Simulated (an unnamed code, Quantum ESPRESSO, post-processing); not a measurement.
Some values are withheld and marked by numbers in brackets.

```cif
data_nanb21f
_symmetry_space_group_name_H-M 'P 1'
_symmetry_Int_Tables_number 1
_cell_length_a 3.3200
_cell_length_b 3.3200
_cell_length_c 38.0000
_cell_angle_alpha 90.000
_cell_angle_beta 90.000
_cell_angle_gamma 90.000
_cell_volume 418.85
loop_
_atom_site_label
_atom_site_type_symbol
_atom_site_fract_x
_atom_site_fract_y
_atom_site_fract_z
_atom_site_occupancy
Nb1 Nb 0.00000 0.00000 0.00000 1
Nb2 Nb 0.50000 0.50000 0.04368 1
Nb3 Nb 0.00000 0.00000 0.08737 1
Nb4 Nb 0.50000 0.50000 0.13105 1
Nb5 Nb 0.00000 0.00000 0.17474 1
Nb6 Nb 0.50000 0.50000 0.21842 1
Nb7 Nb 0.00000 0.00000 0.26211 1
Nb8 Nb 0.50000 0.50000 0.30579 1
Nb9 Nb 0.00000 0.00000 0.34947 1
Nb10 Nb 0.50000 0.50000 0.39316 1
F11 F 0.50000 0.50000 0.45632 1
Na12 Na 0.00000 0.00000 0.45632 1
Nb13 Nb 0.50000 0.50000 0.51947 1
Nb14 Nb 0.00000 0.00000 0.56316 1
Nb15 Nb 0.50000 0.50000 0.60684 1
Nb16 Nb 0.00000 0.00000 0.65053 1
Nb17 Nb 0.50000 0.50000 0.69421 1
Nb18 Nb 0.00000 0.00000 0.73789 1
Nb19 Nb 0.50000 0.50000 0.78158 1
Nb20 Nb 0.00000 0.00000 0.82526 1
Nb21 Nb 0.50000 0.50000 0.86895 1
Nb22 Nb 0.00000 0.00000 0.91263 1
Nb23 Nb 0.50000 0.50000 0.95632 1
_calc_subject 'Ballistic transmission: 1 layers of NaF(001) between Nb(100) leads'
_calc_method 'plane-wave DFT, PBE, GBRV ultrasoft pseudopotentials (and 2 further levels or steps)'
_calc_program 'Quantum ESPRESSO 7.5, the unnamed code and post-processing'
_calc_settings_of_one_run 'cutoff 40 Ry, smearing, Marzari-Vanderbilt smearing, smearing width 0.01 Ry, SCF threshold 1.00e-7 Ry, gbrv-pbe-1.5 potentials, 7×7×1 k-mesh, mpi ranks 4, pools 2, omp threads 1, 1 layers'
_calc_notes 'This run has no spin polarisation although its electron count is odd. The geometry is as built, not relaxed, and the leads are short.'
_calc_conductance_by_pwcond_in_doubt '[1]'
_calc_conductance_by_dft '0.123 G₀'
```

**Question.** What are the withheld values?

[1] conductance by pwcond, in doubt (1 layers of NaF(001) between Nb(100) leads): 0.138 G₀. pwcond (PBE, GBRV ultrasoft) gives 0.138 G₀ and the unnamed code (PAW) 0.123 G₀ a cell at the Fermi level; the pwcond value is in doubt, since it shows channel counts that differ from the second code's on over 12 % of the mesh's weight.

Wall times in the study that this comes from, which may hold more runs than are used here (PBE, NaNb21F, 23 atoms), on shared hosts:

| program | run | k-mesh | cutoff | hardware | wall time |
| --- | --- | --- | --- | --- | --- |
| unnamed code | SCF and transmission | 7×7×1 | 420 eV | 4 threads of Arm Neoverse V1 | 37 s |

Each time is that of one step. Some steps read the files of earlier runs, which need not all be listed here.

[Logs are printed without paths, hosts, clocks, repeated set-up lines and the standing remarks that a program may print on its own settings, such as how far it seeks lower states.]

[Hosts, paths, dates, database ids (printed as entryN), source tags and the programs' standing remarks are cut or masked in the printed files.]

[Maps of the electrostatic potential energy from the unnamed code leave out the sawtooth potential of an applied field or a dipole correction, so their vacuum need not be flat; planar profiles and work functions include it.]
